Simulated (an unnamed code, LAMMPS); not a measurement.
# A ladder of settings on glassy 69SiO2-19Al2O3-6SrO-6Li2O (mol %) (106 atoms), part 4 of 4

Aim: see how far forces, energy, pressure and gap of glassy 69SiO2-19Al2O3-6SrO-6Li2O (mol %) (106 atoms) move when the settings change, and what each change costs. A setting counts as converged where the r.m.s. difference of forces stays under 1 % of the r.m.s. force.

unnamed code; Kohn-Sham DFT, PBE, PAW (set soft_2), plane waves.

The cell: 22 Si, 12 Al, 2 Sr, 4 Li and 66 O. The quench rate of 50 K/ps is many orders above laboratory rates. The starting topology of bonds comes from the classical model. Only the Γ point is sampled in the main run, in a cell whose shortest periodic width is 11 Å.

So far, gap on the k-mesh (eV): step 13 (the reference in detail) 2.97.

**14. Local order**

These statistics describe the geometry on which the runs were made.

Density 2.56 g/cm³, 13.46 Å³ an atom.

Pair distribution functions g(r), in bins of 0.2 Å:

```csv
r (Å),total,O-O,O-Si,O-Al,O-Li,O-Sr,Si-Si
1.40,0.05,0.00,0.18,0.00,0.00,0.00,0.00
1.60,3.52,0.00,12.22,2.57,0.00,0.00,0.00
1.80,1.32,0.00,0.66,7.98,0.61,0.00,0.00
2.00,0.28,0.00,0.11,0.56,3.73,0.00,0.00
2.20,0.04,0.00,0.00,0.00,0.89,0.00,0.00
2.40,0.24,0.30,0.00,0.00,0.73,2.92,0.00
2.60,1.75,4.25,0.00,0.10,0.62,1.29,0.00
2.80,1.02,2.20,0.14,0.19,0.29,0.58,0.58
3.00,0.96,0.99,0.17,0.55,0.97,0.49,2.29
3.20,0.97,0.75,0.41,0.70,0.83,0.44,3.94
3.40,0.77,0.59,0.77,1.18,0.95,0.74,0.21
3.60,0.84,0.48,1.11,1.47,1.50,0.35,0.00
3.80,0.97,0.65,1.54,1.24,1.20,0.60,0.16
4.00,1.15,0.76,2.12,1.17,0.80,1.33,0.29
4.20,1.17,0.63,1.89,1.50,0.86,0.96,1.32
4.40,1.15,1.02,1.15,1.73,1.11,0.67,0.72
4.60,0.80,0.76,0.61,0.68,1.44,2.05,1.44
4.80,1.14,1.54,0.85,0.53,1.02,1.12,1.73
5.00,1.16,1.67,0.63,0.89,0.87,1.88,1.13
5.20,1.00,1.37,0.70,0.55,0.63,0.48,1.40
5.40,1.04,1.08,0.91,1.02,0.66,0.89,1.36
```

Bonds by pair of elements; cutoffs follow the first minimum of g(r), held within bounds set by covalent radii, and pairs that aren't listed don't count as bonded:

```csv
pair A-B,cutoff (Å),bonds,mean length (Å),spread (Å),shortest (Å),B about A,A about B
O-Si,2.16,88,1.62,0.058,1.49,1.33,4
O-Al,2.38,48,1.76,0.074,1.64,0.727,4
O-Li,2.33,10,2.04,0.1,1.89,0.152,2.5
O-Sr,3.05,8,2.58,0.188,2.38,0.121,4
```

The cutoffs for O-Li and O-Sr fall short of the minimum of g(r), so counts run low and odd coordinations can be artefacts.

How many atoms have how many bonded neighbours:

```csv
element,mean,2,3,4
Al,4,0,0,12
Li,2.5,3,0,1
O,2.33,44,22,0
Si,4,0,0,22
Sr,4,0,0,2
```

Bond angles (no mean is given where the spread exceeds 20°):

```csv
angle,count,mean (°),spread (°)
O-Si-O,132,109,5.9
O-Al-O,72,109,11
Al-O-Si,36,137,15.1
Si-O-Si,29,148,16.1
Al-O-Al,12,116,11.9
```

Oxygen atoms by the number of network formers (Si, P, Ge, B, Al, As, Ga) bound to them:

```csv
network formers bound to O,O atoms,per cent
0,0,0
1,3,4.5
2,56,84.8
3,7,10.6
```

Network units: each former by its oxygen neighbours and how many of them bridge to another former:

```csv
former,O neighbours,bridging O,atoms
Si,4,3,2
Si,4,4,20
Al,4,3,1
Al,4,4,11
```

Bond length by coordination (bonds to H left out):

```csv
element,coordination,atoms,mean bond length (Å)
Li,2,3,2.02
Li,4,1,2.07
O,2,44,1.64
O,3,22,1.88
```

Rings of the network by King's shortest-path rule, up to 12 atoms, one path for each pair of neighbours; H, halogens, alkali and alkaline-earth atoms are left out, and the last column divides by all other atoms, bonded or not:

```csv
ring size (atoms),rings,per network atom
6,5,0.05
8,7,0.07
10,19,0.19
12,30,0.3
```

First main peaks of g(r), for some of the pairs, lie near 2.6 Å (O-O), 1.6 Å (O-Si), 1.8 Å (O-Al), 2.0 Å (O-Li), 2.5 Å (O-Sr) and 3.1 Å (Si-Si). The O-Si-O angle averages 109° with a spread of 6°. 85 % of the oxygens bridge two formers (Si and Al) and 4 % are non-bridging; 11 % join three. The commonest Si unit has 4 oxygens, 4 of them shared with other formers (20 of 22 atoms). Rings of 12 atoms are the most common (49 % of those counted); sizes run from 6 to 12, where the search stops.

A closer look about O65, which bears the longest force: 10 atoms, nearest first, numbered in the order of the input, with positions taken from that point.

```csv
atom,x,y,z,distance (Å),bonds,intrinsic-atomic-orbital charge (e),Fx,Fy,Fz (eV/Å)
O65,0.00,0.00,0.00,0.00,3,-1.15,2.02,-0.24,4.53
Si11,-0.64,0.07,-1.39,1.53,4,1.65,-1.60,1.16,-4.45
Li40,2.06,-0.06,0.17,2.07,2,0.82,-0.31,-0.17,-0.21
O90,-0.44,-1.41,-2.09,2.56,2,-0.90,0.25,-2.34,-0.35
Sr36,-0.48,-1.32,2.16,2.58,4,1.81,-0.76,0.22,0.43
O44,0.00,1.22,-2.37,2.67,2,-0.94,0.37,-0.09,0.56
O52,-2.25,0.33,-1.48,2.72,2,-0.96,-0.44,-0.11,0.71
Li39,-0.12,2.99,-0.06,2.99,2,0.84,0.02,-0.09,-0.47
O105,2.58,1.85,0.08,3.17,3,-0.95,-1.01,-1.18,0.16
O67,-2.78,-2.01,1.59,3.78,3,-1.32,3.61,-0.83,-1.50
```

The column of bonds counts only the pairs O-Si within 2.16 Å, O-Al within 2.38 Å, O-Li within 2.33 Å, O-Sr within 3.05 Å; other neighbours, such as metal atoms beside each other in a compound, aren't counted, and periodic images can show an atom twice.

**15. Outcome**

```json
{"free energy per atom": "-621.8292 eV/atom", "pressure": "5.407 GPa", "r.m.s. force component": "1.282 eV/Å", "gap (highest filled to lowest empty level)": "2.972 eV", "wall time of the 9 DFT runs": "12 min"}
```

What this shows: Tightening the reference moves its forces by 0.046 % with a cutoff of 500 eV and 0.20 % with the k-mesh 2×2×2, within the tolerance. Of the other numerical variants, support functions low (0.064 %) stays within 1 % of the reference. Among the changes of functional, dispersion, potentials or spin set against this reference, functional r2SCAN (500 eV) moves the forces most, by 128 meV/Å r.m.s. (10 %). At 106 atoms the run with support functions low takes roughly 7.8 times the time of plane waves (whose run also made extra analyses, so the like-for-like ratio is larger), in 13 SCF cycles against 9. Differences between support functions and plane waves include what basis error the plane-wave run still has.

The highest filled and lowest empty levels differ by 2.97 eV (at Γ alone); a semilocal functional tends to put such gaps too low. In a disordered cell it changes from sample to sample, and tail or defect levels can set it. 85 % of the oxygens bridge two formers (Si and Al) and 4 % are non-bridging; 11 % join three.

Caveats: The force components of 1.3 eV/Å r.m.s. reflect the temperature of the frame as well as the gap between the generating potential and DFT. The stress is far from hydrostatic: its diagonal is 4.6, 7.4, 4.2 GPa, compression counted positive. The pressure of 5.4 GPa is that of one thermal frame, in which the classical model's bond lengths enter as well as the volume, without the kinetic term. Charged cells carry a uniform neutralising background, with no correction for images.

Measured cost of this study's runs, whether or not they are used above (SrLi2Al6Si11O33, 106 atoms), on shared hosts:

| program | run | level | charge | k-mesh | cutoff | hardware | wall time |
| --- | --- | --- | --- | --- | --- | --- | --- |
| unnamed code | SCF and DOS | PBE | 0 | 1×1×1 | 420 eV | 4 threads of Arm Neoverse V2 | 25 s |
| unnamed code | SCF and DOS | r2SCAN | 0 | 1×1×1 | 500 eV | 4 threads of Arm Neoverse V2 | 60 s |
| unnamed code | SCF and DOS | PBE, low-accuracy support functions | 0 | 1×1×1 | 420 eV | 4 threads of Arm Neoverse V2 | 3.2 min |
| unnamed code | SCF and DOS | PBE | 0 | 1×1×1 | 500 eV | 4 threads of Arm Neoverse V2 | 29 s |
| unnamed code | SCF and DOS | PBE | 0 | 1×1×1 | 600 eV | 4 threads of Arm Neoverse V2 | 35 s |
| unnamed code | SCF and DOS | BLYP | 0 | 1×1×1 | 420 eV | 4 threads of Arm Neoverse V2 | 24 s |
| unnamed code | SCF and DOS | PBE | 0 | 2×2×2 | 420 eV | 4 threads of Arm Neoverse V2 | 3.7 min |
| unnamed code | SCF and DOS | PBE | 0 | 1×1×1 | 930 eV | 4 threads of Arm Neoverse V2 | 93 s |
| unnamed code | SCF and DOS | PBE, spin-polarised | -1 | 1×1×1 | 420 eV | 4 threads of Arm Neoverse V2 | 41 s |

[Logs are printed without paths, hosts, clocks, repeated set-up lines and the standing remarks that a program may print on its own settings, such as how far it seeks lower states.]

[Hosts, paths, dates, database ids (printed as entryN), source tags and the programs' standing remarks are cut or masked in the printed files.]
